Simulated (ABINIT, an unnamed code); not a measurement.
# Calculated records

KSnH3 (Pm-3m): zone-centre phonons. It takes space group Pm-3m (No. 221, cubic). The conventional cell has a = 4.310 Å, b = 4.310 Å, c = 4.310 Å, α = 90.00°, β = 90.00°, γ = 90.00°. Nearest to K lie 12 H at 3.05 Å. Nearest to Sn lie 6 H at 2.16 Å. Nearest to H lie 2 Sn at 2.16 Å and 4 K at 3.05 Å and 8 H at 3.05 Å. Farther neighbours are not listed. The calculation used DFT PBEsol, scalar-relativistic, plane waves, PseudoDojo norm-conserving pseudopotentials in ABINIT 10.8.3, with cutoff 41 Ha, 6×6×6 k-mesh, ecutsm 3 Ha, nonlocal form spherical harmonics, methfessel-paxton occupations, smearing width 0.01 Ha, q point (0, 0, 0), tolvrs 1.00e-10 in one of its runs. The space group after relaxation is Pm-3m, the volume per atom is 16.0 Å³ and the highest optical zone-centre mode (no LO-TO term) is 531.4 cm⁻¹. The lowest optical zone-centre mode is -1185 cm⁻¹ and for “imaginary optical modes at the zone centre (no q mesh in this session)” the answer is yes. At the PBEsol level the optical modes of KSnH3 (Pm-3m) at the zone centre run from 1185i to 531 cm⁻¹, so the structure is a saddle point, with 3 modes beyond 10i cm⁻¹ there. These are harmonic frequencies at zero temperature: anharmonic shifts and linewidths and thermal expansion are left out. The structure was built from a prototype and need not be the compound's stable phase. In a metal the frequencies hang on the k mesh and the smearing, most of all near Kohn anomalies.

```
K Sn H
1.0
     4.31033    0.00000    0.00000
     0.00000    4.31033    0.00000
     0.00000    0.00000    4.31033
K Sn H
1 1 3
Direct
  0.00000 0.00000 0.00000
  0.50000 0.50000 0.50000
  0.50000 0.50000 0.00000
  0.50000 0.00000 0.50000
  0.00000 0.50000 0.50000
```

Wall times in the study that this comes from, which may hold more runs than are used here (PBEsol, KSnH3, 5 atoms), on shared hosts:

| program | run | k-mesh | cutoff | hardware | runs | wall time |
| --- | --- | --- | --- | --- | --- | --- |
| unnamed code | SCF | 4×4×4 | 1115.7 eV | 4 threads of Intel Xeon at 2.70GHz | 1 | 1.6 s |
| unnamed code | cell relaxation | 6×6×6 | 1115.7 eV | 4 threads of Intel Xeon at 2.70GHz | 2 | 5.8 to 15 s each |

Each time is that of one step. Some steps read the files of earlier runs, which need not all be listed here.

[Host names and launcher messages were left out of these logs when they were recorded.]

[Logs are printed without paths, hosts, clocks, repeated set-up lines and the standing remarks that a program may print on its own settings, such as how far it seeks lower states.]

[Hosts, paths, dates, database ids (printed as entryN), source tags and the programs' standing remarks are cut or masked in the printed files.]
